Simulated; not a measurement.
# Li on Cu(110): change of the work function, part 2 of 5

How does Li on the shortbridge site change the work function of Cu(110) as the layer fills?

Plane-wave DFT, PBE, built-in PAW.

So far, work function, upper face (eV): step 2 (the clean slab) 4.35.

## Step 3: The covered slab, k-mesh 4×6×1, coverage 0.25 ML

System of this step: Li/Cu(110). The cell holds 21 atoms: 20 Cu and 1 Li. Cell: a = 7.220 Å, b = 5.105 Å, c = 25.464 Å, α = 90.0°, β = 90.0°, γ = 90.0°. Vacuum lies along c.

The clean slab as it ended is repeated in the plane and the adsorbate is set on one face; the cell's size fixes the coverage, and the k-mesh shrinks with it to keep the sampling density about even. Adsorbate and upper layers relax, since the dipole depends on the height.

File input.yaml:

```yaml
crystal:
  lattice:
    - [7.22, 0.0, 0.0]
    - [0.0, 5.1053109602, 0.0]
    - [0.0, 0.0, 25.4635091535]
  atoms:
    - { symbol: Cu, position: [0.0, 0.0, 0.3534469639] }
    - { symbol: Cu, position: [0.25, 0.25, 0.40357076] }
    - { symbol: Cu, position: [0.0, 0.0, 0.4535601873] }
    - { symbol: Cu, position: [0.25, 0.25, 0.5060689866] }
    - { symbol: Cu, position: [0.0, 0.0, 0.5517792491] }
    - { symbol: Cu, position: [0.0, 0.5, 0.3534469639] }
    - { symbol: Cu, position: [0.25, 0.75, 0.40357076] }
    - { symbol: Cu, position: [0.0, 0.5, 0.4535601873] }
    - { symbol: Cu, position: [0.25, 0.75, 0.5060689866] }
    - { symbol: Cu, position: [0.0, 0.5, 0.5517792491] }
    - { symbol: Cu, position: [0.5, 0.0, 0.3534469639] }
    - { symbol: Cu, position: [0.75, 0.25, 0.40357076] }
    - { symbol: Cu, position: [0.5, 0.0, 0.4535601873] }
    - { symbol: Cu, position: [0.75, 0.25, 0.5060689866] }
    - { symbol: Cu, position: [0.5, 0.0, 0.5517792491] }
    - { symbol: Cu, position: [0.5, 0.5, 0.3534469639] }
    - { symbol: Cu, position: [0.75, 0.75, 0.40357076] }
    - { symbol: Cu, position: [0.5, 0.5, 0.4535601873] }
    - { symbol: Cu, position: [0.75, 0.75, 0.5060689866] }
    - { symbol: Cu, position: [0.5, 0.5, 0.5517792491] }
    - { symbol: Li, position: [0.0, 0.25, 0.6465530361] }
kpoints:
  mp_grid: { grid: [4, 6, 1] }
hamiltonian:
  xc: pbe
scf:
  occupations: { method: fermi_dirac, width: 0.1 }
  convergence: { dr2_threshold: 1.0e-08 }
efield:
  axis: 3
  dipole_correction: true
  ramp_position: 0.97
  ramp_width: 0.06
relax:
  f_tol: 0.02
  max_steps: 60
  constraints: [{ sites: [0, 1, 5, 6, 10, 11, 15, 16] }]
output:
  bader: true
  dos: { projected: true, e_range: [-8, 4] }
  write_potential: true
  write_density: true
  volumetric_format: npy
  elf: true
```

Run with:

```console
> dft run input.yaml --threads 4 --pin off --max-ram 12288MiB --backend cpu --events-out ev --progress --plain --runs-dir out
```

Numbers of over 12 decimals in the logs are rounded to 6 here.

The program printed:

```text
[...]
Crystal: 21 atoms, lattice volume = 938.594 Å³
Basis set: ecut = 420 eV, 18341 PW (Γ), exchange–correlation on 100×72×360 points (8 copies of the dense FFT grid, shifted against one another)
Bands: 230, of which v1, the nominal top of the filled ones, is band 192 counted from 1 (191 counted from 0)
Symmetry: 4 space group operations
[...]
k-points: 12 of 24
[...]
SCF iter   1: F=—  HF=-132700.894129 eV  |F-HF|=—  |Δ(HF+E_count)|=         —  Δρ=2.94e-3  dr2=1.71e0  ethr=1.77e-3  p=0.525 e·Å  D=1.01e-1 V/Å  ΔV_dip=-2.58 eV  dr2_dipole=6.57e-1  V_vac-E_F(+/−)=1.75/4.33 eV  ⟨swp⟩=8.5  Hψ=12742  notcnv=0  defer=154
[...]
SCF iter  16: F=-132700.834046 eV  HF=-132700.834046 eV  |F-HF|=1.76e-8  |Δ(HF+E_count)|=   1.99e-8  Δρ=6.11e-7  dr2=5.22e-9  ethr=2.61e-12  p=0.433 e·Å  D=8.34e-2 V/Å  ΔV_dip=-2.12 eV  dr2_dipole=6.42e-11  V_vac-E_F(+/−)=2.17/4.30 eV  ⟨swp⟩=17.6  Hψ=20924  notcnv=0
SCF 1 converged in 16 iterations: F = -132700.834046 eV  dr2 = 5.22e-9
[...]
relax step   1: F+E_penalty+E_count = -132700.83404627 eV  Δ(F+E_penalty+E_count) = +0.000e0 eV  max|allowed force component| = 6.592e-1 eV/Å  Δτ_max = 0.0000 Å  (16 SCF iters, accepted)
[...]
SCF iter  12: F=-132700.943364 eV  HF=-132700.943364 eV  |F-HF|=5.82e-8  |Δ(HF+E_count)|=   1.18e-7  Δρ=9.31e-7  dr2=9.75e-9  ethr=2.61e-12  p=0.441 e·Å  D=8.49e-2 V/Å  ΔV_dip=-2.16 eV  dr2_dipole=1.47e-9  V_vac-E_F(+/−)=2.12/4.28 eV  ⟨swp⟩=11.3  Hψ=20338  notcnv=0
SCF 2 converged in 12 iterations: F = -132700.943364 eV  dr2 = 9.75e-9
relax step   2: F+E_penalty+E_count = -132700.94336385 eV  Δ(F+E_penalty+E_count) = -1.093e-1 eV  max|allowed force component| = 3.793e-1 eV/Å  Δτ_max = 0.1957 Å  (12 SCF iters, accepted)
SCF iter   1: F=—  HF=-132700.980142 eV  |F-HF|=—  |Δ(HF+E_count)|=         —  Δρ=1.36e-3  dr2=3.04e-2  ethr=7.84e-5  p=0.441 e·Å  D=8.49e-2 V/Å  ΔV_dip=-2.16 eV  dr2_dipole=8.70e-4  V_vac-E_F(+/−)=2.12/4.28 eV  ⟨swp⟩=4.2  Hψ=6226  notcnv=0  defer=187
[...]
SCF iter  13: F=-132700.978768 eV  HF=-132700.978768 eV  |F-HF|=1.12e-8  |Δ(HF+E_count)|=   5.05e-8  Δρ=8.03e-7  dr2=8.85e-9  ethr=2.61e-12  p=0.426 e·Å  D=8.22e-2 V/Å  ΔV_dip=-2.09 eV  dr2_dipole=6.33e-10  V_vac-E_F(+/−)=2.16/4.25 eV  ⟨swp⟩=11.4  Hψ=19197  notcnv=0
SCF 3 converged in 13 iterations: F = -132700.978768 eV  dr2 = 8.85e-9
[...]
relax step   3: F+E_penalty+E_count = -132700.97876798 eV  Δ(F+E_penalty+E_count) = -3.540e-2 eV  max|allowed force component| = 1.509e-1 eV/Å  Δτ_max = 0.1949 Å  (13 SCF iters, accepted)
[...]
relax step   4: F+E_penalty+E_count = -132700.98529939 eV  Δ(F+E_penalty+E_count) = -6.531e-3 eV  max|allowed force component| = 6.732e-2 eV/Å  Δτ_max = 0.0227 Å  (11 SCF iters, accepted)
SCF iter   1: F=—  HF=-132700.993040 eV  |F-HF|=—  |Δ(HF+E_count)|=         —  Δρ=1.28e-3  dr2=9.18e-3  ethr=3.71e-5  p=0.428 e·Å  D=8.24e-2 V/Å  ΔV_dip=-2.10 eV  dr2_dipole=1.65e-4  V_vac-E_F(+/−)=2.15/4.25 eV  ⟨swp⟩=3.0  Hψ=5033  notcnv=0  defer=248
[...]
SCF iter  12: F=-132700.988655 eV  HF=-132700.988655 eV  |F-HF|=8.85e-9  |Δ(HF+E_count)|=   9.37e-9  Δρ=4.16e-7  dr2=1.57e-9  ethr=2.61e-12  p=0.425 e·Å  D=8.20e-2 V/Å  ΔV_dip=-2.09 eV  dr2_dipole=2.04e-10  V_vac-E_F(+/−)=2.15/4.24 eV  ⟨swp⟩=12.2  Hψ=18226  notcnv=0
SCF 5 converged in 12 iterations: F = -132700.988655 eV  dr2 = 1.57e-9
relax step   5: F+E_penalty+E_count = -132700.98865533 eV  Δ(F+E_penalty+E_count) = -3.356e-3 eV  max|allowed force component| = 5.613e-3 eV/Å  Δτ_max = 0.0302 Å  (12 SCF iters, accepted)
NSCF: frozen V_eff on 12 k-points
the band table was solved once a step of the walk had ended and its energy, with any forces and stress, was formed, with the checks that follow a solve (10543 applications of the Hamiltonian). They found nothing against the state; the energy, forces and stress were not computed again (output.eigenvalues in the input reference)
[...]
SCF converged after 12 iterations
Free energy (F): -132700.988655 eV
[...]
Internal energy: -132700.678311 eV  (E = F + TS)
E sigma→0 (E₀):  -132700.833483 eV
Entropy (-TS):   -0.310344 eV (-14.778 meV/atom)
Fermi energy:    1.942015 eV
Dipole field:    D = 0.082006 V/Å  (p = 0.425364 e·Å, saw-weighted, corrected)
Work function:   Φ+ = 2.1537 eV   Φ− = 4.2418 eV
[...]
--- Forces (eV/Å), atoms counted from 1 ---
  atom   1  Cu     0.00000000    -0.00145754     0.31922359
  atom   2  Cu     0.02471385    -0.00000000    -0.31285635
  atom   3  Cu     0.00000000    -0.00076019     0.00365780
  atom   4  Cu    -0.00187063     0.00000000    -0.00561303
  atom   5  Cu     0.00000000    -0.00025576    -0.00238225
  atom   6  Cu     0.00000000     0.00145754     0.31922359
  atom   7  Cu     0.04610740    -0.00000000    -0.35111634
  atom   8  Cu     0.00000000     0.00076019     0.00365780
  atom   9  Cu    -0.00377750     0.00000000    -0.00322975
  atom  10  Cu     0.00000000     0.00025576    -0.00238225
  atom  11  Cu     0.00000000     0.00491990     0.34768546
  atom  12  Cu    -0.02471385    -0.00000000    -0.31285635
  atom  13  Cu     0.00000000     0.00264589     0.00365255
  atom  14  Cu     0.00187063    -0.00000000    -0.00561303
  atom  15  Cu     0.00000000     0.00041997     0.00250312
  atom  16  Cu     0.00000000    -0.00491990     0.34768546
  atom  17  Cu    -0.04610740    -0.00000000    -0.35111634
  atom  18  Cu     0.00000000    -0.00264589     0.00365255
  atom  19  Cu     0.00377750    -0.00000000    -0.00322975
  atom  20  Cu     0.00000000    -0.00041997     0.00250312
  atom  21  Li     0.00000000    -0.00000000    -0.00301915
  max |Σ_I F_I| component: 3.04e-5 eV/Å
--- Band table (eV; the first three rows and the last of 12) ---
  k-point 0: bands = [... 188 lower, 1.5935, 1.8347, 1.9054, 1.9472, 2.0681, 2.3353, 2.5810, 2.6062, ... 34 higher]
  k-point 1: bands = [... 188 lower, 1.0583, 1.1280, 1.6274, 1.9165, 2.0408, 2.0807, 2.7541, 2.8207, ... 34 higher]
  k-point 2: bands = [... 188 lower, 1.0815, 1.1661, 1.3421, 1.6228, 1.7896, 2.4067, 2.4442, 3.0156, ... 34 higher]
  k-point 11: bands = [... 188 lower, 0.5483, 1.7650, 1.7884, 1.9888, 2.0300, 3.4879, 3.4900, 3.5069, ... 34 higher]
--- Relaxed structure (5 steps of the walk, 5 accepted, 0 SCFs on fresh bases) ---
  F+E_penalty+E_count = -132700.98865533 eV   max|allowed force component| = 5.613e-3 eV/Å
  atoms:
    - { symbol: Cu, position: [0.0, 0.0, 0.3534469639] }
    - { symbol: Cu, position: [0.25, 0.250000, 0.40357076] }
    - { symbol: Cu, position: [0, -1.0781453096493543e-5, 0.452660] }
    - { symbol: Cu, position: [0.250634, 0.250000, 0.506787] }
    - { symbol: Cu, position: [0.0, -0.00592243, 0.550052] }
    - { symbol: Cu, position: [0.0, 0.500000, 0.3534469639] }
    - { symbol: Cu, position: [0.25, 0.750000, 0.40357076] }
    - { symbol: Cu, position: [0, 0.500011, 0.452660] }
    - { symbol: Cu, position: [0.253328, 0.750000, 0.505676] }
    - { symbol: Cu, position: [0.0, 0.505922, 0.550052] }
    - { symbol: Cu, position: [0.5, 0.0, 0.3534469639] }
    - { symbol: Cu, position: [0.750000, 0.250000, 0.40357076] }
    - { symbol: Cu, position: [0.5, 0.00083706, 0.453599] }
    - { symbol: Cu, position: [0.749366, 0.250000, 0.506787] }
    - { symbol: Cu, position: [0.5, 0.000431809, 0.552766] }
    - { symbol: Cu, position: [0.5, 0.500000, 0.3534469639] }
    - { symbol: Cu, position: [0.750000, 0.750000, 0.40357076] }
    - { symbol: Cu, position: [0.5, 0.499163, 0.453599] }
    - { symbol: Cu, position: [0.746672, 0.750000, 0.505676] }
    - { symbol: Cu, position: [0.5, 0.499568, 0.552766] }
    - { symbol: Li, position: [0.0, 0.250000, 0.629784] }
--- Bader charges: 21 sites ---
  site symbol  charge [e]  shift [e]
     0     Cu     -0.0002     0.0003
     1     Cu     -0.0147     0.0002
     2     Cu      0.0249     0.0001
     3     Cu     -0.0105     0.0003
     4     Cu     -0.3507     0.0001
     5     Cu     -0.0002     0.0003
     6     Cu     -0.0148     0.0002
     7     Cu      0.0249     0.0001
     8     Cu     -0.0147     0.0002
     9     Cu     -0.3506     0.0001
    10     Cu     -0.0052     0.0003
    11     Cu     -0.0147     0.0002
    12     Cu      0.0297     0.0002
    13     Cu     -0.0105     0.0003
    14     Cu     -0.0637     0.0003
    15     Cu     -0.0052     0.0003
    16     Cu     -0.0148     0.0002
    17     Cu      0.0297     0.0002
    18     Cu     -0.0147     0.0002
    19     Cu     -0.0637     0.0003
    20     Li      0.8396     0.0006
  estimated error of the sums over rays = 2.1e-4 e
```

Elapsed: 12 min, on 4 threads of Arm Neoverse V1, shared host; peak memory 5.4 GiB.

Step by step:

| step | energy less that of the first step (eV) | largest force component (eV/Å) |
| --- | --- | --- |
| 1 | 0.0000 | 0.6592 |
| 2 | -0.1093 | 0.3793 |
| 3 | -0.1447 | 0.1509 |
| 4 | -0.1513 | 0.0673 |
| 5 | -0.1546 | 0.0056 |

The run keeps the 4 symmetry operations that it works with, so distortions that break them were not tested.

The atoms that moved most (Å):

| atom | dx | dy | dz | length |
| --- | --- | --- | --- | --- |
| Li21 | 0.000 | 0.000 | -0.427 | 0.427 |
| Cu5 | 0.000 | -0.030 | -0.044 | 0.053 |
| Cu10 | 0.000 | 0.030 | -0.044 | 0.053 |
| Cu19 | -0.024 | 0.000 | -0.010 | 0.026 |
| Cu9 | 0.024 | 0.000 | -0.010 | 0.026 |
| Cu20 | 0.000 | -0.002 | 0.025 | 0.025 |
| Cu15 | 0.000 | 0.002 | 0.025 | 0.025 |
| Cu3 | 0.000 | 0.000 | -0.023 | 0.023 |

Final coordinates:

```cif
data_structure
_symmetry_space_group_name_H-M 'P 1'
_symmetry_Int_Tables_number 1
_cell_length_a 7.2200
_cell_length_b 5.1053
_cell_length_c 25.4635
_cell_angle_alpha 90.000
_cell_angle_beta 90.000
_cell_angle_gamma 90.000
_cell_volume 938.59
loop_
_atom_site_label
_atom_site_type_symbol
_atom_site_fract_x
_atom_site_fract_y
_atom_site_fract_z
_atom_site_occupancy
Cu1 Cu 0.00000 0.00000 0.35345 1
Cu2 Cu 0.25000 0.25000 0.40357 1
Cu3 Cu 0.00000 0.99999 0.45266 1
Cu4 Cu 0.25063 0.25000 0.50679 1
Cu5 Cu 0.00000 0.99408 0.55005 1
Cu6 Cu 0.00000 0.50000 0.35345 1
Cu7 Cu 0.25000 0.75000 0.40357 1
Cu8 Cu 0.00000 0.50001 0.45266 1
Cu9 Cu 0.25333 0.75000 0.50568 1
Cu10 Cu 0.00000 0.50592 0.55005 1
Cu11 Cu 0.50000 0.00000 0.35345 1
Cu12 Cu 0.75000 0.25000 0.40357 1
Cu13 Cu 0.50000 0.00084 0.45360 1
Cu14 Cu 0.74937 0.25000 0.50679 1
Cu15 Cu 0.50000 0.00043 0.55277 1
Cu16 Cu 0.50000 0.50000 0.35345 1
Cu17 Cu 0.75000 0.75000 0.40357 1
Cu18 Cu 0.50000 0.49916 0.45360 1
Cu19 Cu 0.74667 0.75000 0.50568 1
Cu20 Cu 0.50000 0.49957 0.55277 1
Li21 Li 0.00000 0.25000 0.62978 1
```

This step gave:

| Property | Result |
| --- | --- |
| energy at zero smearing | -132700.8335 eV |
| work function, upper face | 2.154 eV |
| work function, lower face | 4.242 eV |
| dipole along the normal | 0.4254 e·Å |
| step between the vacuum levels | -2.088 eV |

Running mean over 1.276 Å of the planar mean; the ramp of the sawtooth is left out. Electron's electrostatic potential energy less the Fermi level against z:

| z (Å) | electron's electrostatic potential energy less the Fermi level (eV) |
| --- | --- |
| 3.0 | 4.24 |
| 3.5 | 4.24 |
| 4.0 | 4.24 |
| 4.5 | 4.24 |
| 5.0 | 4.24 |
| 5.5 | 4.24 |
| 6.0 | 4.22 |
| 6.5 | 4.18 |
| 7.0 | 4.01 |
| 7.5 | 3.41 |
| 8.0 | 0.860 |
| 8.5 | -3.88 |
| 9.0 | -7.52 |
| 9.5 | -8.51 |
| 10.0 | -8.74 |
| 10.5 | -8.92 |
| 11.0 | -8.97 |
| 11.5 | -8.69 |
| 12.0 | -8.19 |
| 12.5 | -8.35 |
| 13.0 | -9.44 |
| 13.5 | -9.82 |
| 14.0 | -8.45 |
| 14.5 | -4.42 |
| 15.0 | 0.118 |
| 15.5 | 1.94 |
| 16.0 | 1.71 |
| 16.5 | 1.61 |
| 17.0 | 1.87 |
| 17.5 | 2.04 |
| 18.0 | 2.10 |
| 18.5 | 2.13 |
| 19.0 | 2.14 |
| 19.5 | 2.15 |
| 20.0 | 2.15 |
| 20.5 | 2.15 |
| 21.0 | 2.15 |
| 21.5 | 2.15 |
| 22.0 | 2.15 |

The density of states has structure finer than the step of the table below, so its rows give means over 0.25 eV, whole bins alone (the curve runs from -8 to 1.98 eV). Peaks (eV: height): -3.160: 92.6, -2.800: 98.6, -2.620: 108, -2.230: 103, -2.140: 105, -1.590: 143, -1.470: 99.8.

Density of states against energy, zero at the Fermi level; means over each step:

energy (eV), density of states (states/eV a cell) and a bar:
```
    -7.75          2 
    -7.50          2 
    -7.25          2 
    -7.00          2 
    -6.75          3 
    -6.50          2 
    -6.25          4 #
    -6.00          5 #
    -5.75          5 #
    -5.50          3 #
    -5.25          7 ##
    -5.00          6 ##
    -4.75         15 ####
    -4.50         23 #######
    -4.25         27 ########
    -4.00         42 #############
    -3.75         36 ###########
    -3.50         49 ###############
    -3.25         59 ###################
    -3.00         62 ###################
    -2.75         85 ###########################
    -2.50         61 ###################
    -2.25         77 ########################
    -2.00         81 #########################
    -1.75         95 ##############################
    -1.50         82 ##########################
    -1.25         12 ###
    -1.00          9 ###
    -0.75          6 #
    -0.50          7 ##
    -0.25          7 ##
     0.00         10 ###
     0.25          6 ##
     0.50          6 #
     0.75          8 ##
     1.00          7 ##
     1.25          7 ##
     1.50         10 ###
     1.75         11 ###
```

Projected DOS per atom over height of the atomic layer and energy from the Fermi level. Layers: Cu4 Cu4 Cu4 Cu4 Cu4 Li from below.

Ten even steps from '0' (0.00 states/eV) to '9' (5.86 states/eV), each cell a mean:
```
000001
000001
000000
000000
000000
000000
000000
633340
965680
745570
666660
464550
143420
134310
012110
000000
000000
000000
000000
000000
000000
000000
```
Columns: height of the atomic layer (Å) from 9 to 16.0 (not evenly spaced); rows upwards: energy from the Fermi level (eV) from -7.96 to 1.95.

Electrostatic potential energy in the cb plane at fractional x = 0.000, with atoms of Cu and Li within 0.2 Å of it. With pseudopotentials it is smooth inside the atoms' cores, unlike the true potential.

Ten even steps from '0' (-52 eV) to '9' (5 eV), each cell a mean:
```
99972003897200389610038999999999999999999999
99986347998634799853379999999999999999999999
99999889999988999988899999999999999999999999
99999999999999999998999999999999999999999999
99997668999766899975689999999999999999999999
99984115898311489730159999999999999999999999
99961002797100279610038999999999999999999999
99972003897200389620048999999999999999999999
99986347998634799864479876789999999999999999
99999889999988999998899743589999999999999999
99999999999999999999999742478999999999999999
99997668999766899986789865689999999999999999
99984115898311489731258988899999999999999999
99961002797100279610038999999999999999999999
```
Columns run along c (16.0 Å, from fractional 0.28 to 0.91 of the cell; values clipped at the 3rd and 97th percentile), rows up along b (5.1 Å). Atoms in or near the plane, at fractional coordinates: Cu at (0.35, 0.00), Cu at (0.45, 0.00), Cu at (0.55, 0.99), Cu at (0.35, 0.50), Cu at (0.45, 0.50), Cu at (0.55, 0.51), Li at (0.63, 0.25).

ELF in the cb plane at fractional x = 0.000, with atoms of Cu and Li within 0.2 Å of it. It is the smooth field of the valence electrons, not physical close to the nuclei.

Ten even steps from '0' (0.00 × 1e-1) to '9' (9.95 × 1e-1), each cell a mean:
```
01112652111365211136521344432210000000000000
01111221121122112112211233332110000000000000
01122111222111122211222222221100000000000000
01222222222222222222222222221100000000000000
01111111221111112111112233322100000000000000
01112432121243212124321234432110000000000000
01113873111387311148622344332110000000000000
01112652111365211136422310000100000000000000
01111221121122112112223112100000000000000000
01122111222111122211233069810000000000000000
01222222222222222222233179920000000000000000
01111111221111112111123136500000000000000000
01112432121243212123322200000000000000000000
01113873111387311148622332111110000000000000
```
Columns run along c (16.0 Å, from fractional 0.28 to 0.91 of the cell), rows up along b (5.1 Å). Atoms in or near the plane, at fractional coordinates: Cu at (0.35, 0.00), Cu at (0.45, 0.00), Cu at (0.55, 0.99), Cu at (0.35, 0.50), Cu at (0.45, 0.50), Cu at (0.55, 0.51), Li at (0.63, 0.25).

Valence density in the cb plane at fractional x = 0.000, with atoms of Cu and Li within 0.2 Å of it. It is the smooth field of the valence electrons, not physical close to the nuclei.

Ten steps, logarithmic in the rise over the least value, from '0' (0 e/Å³) to '9' (50 e/Å³), each cell a mean:
```
00015884101588410268841000000000000000000000
00002442001244200134420000000000000000000000
00000110000111000011100000000000000000000000
00000000000010000001100000000000000000000000
00001221000122100023210000000000000000000000
00014663101466310157630000000000000000000000
00026995111699511279941000000000000000000000
00015884101588410258731000000000000000000000
00002442001244200124310001000000000000000000
00000110000111000011100035200000000000000000
00000000000010000000000145300000000000000000
00001221000122100012210023100000000000000000
00014663101466310146520000000000000000000000
00026995111699511279841000000000000000000000
```
Columns run along c (16.0 Å, from fractional 0.28 to 0.91 of the cell), rows up along b (5.1 Å). Atoms in or near the plane, at fractional coordinates: Cu at (0.35, 0.00), Cu at (0.45, 0.00), Cu at (0.55, 0.99), Cu at (0.35, 0.50), Cu at (0.45, 0.50), Cu at (0.55, 0.51), Li at (0.63, 0.25).

The relaxation took 5 steps and lowered the energy by 0.15 eV; the largest force on the free atoms ends at 0.0056 eV/Å.

By hand: a sheet of dipoles makes a step −p/(ε₀A) in the electron's potential. With e/ε₀ = 180.95 V·Å, p = 0.4254 e·Å and A = 36.86 Å², that is −180.95 × (0.4254) / 36.86 = -2.088 eV, and the two vacuum levels of the run differ by -2.088 eV.

The covered face has 2.15 eV, -2.19 eV against the clean one; the bare back face has moved by -0.06 eV, a measure of how thin the slab is.

[end of part 2 of 5]

[Logs are printed without paths, hosts, clocks, repeated set-up lines and the standing remarks that a program may print on its own settings, such as how far it seeks lower states.]

[Hosts, paths, dates, database ids (printed as entryN), source tags and the programs' standing remarks are cut or masked in the printed files.]

[Maps of the electrostatic potential energy from the program leave out the sawtooth potential of an applied field or a dipole correction, so their vacuum need not be flat; planar profiles and work functions include it.]

[The density of states shown here was stored with 400 of the rows of the run's finer table, so its peaks can read low, often by over a quarter, or be missed, and its means over a window can be off by a tenth or more.]
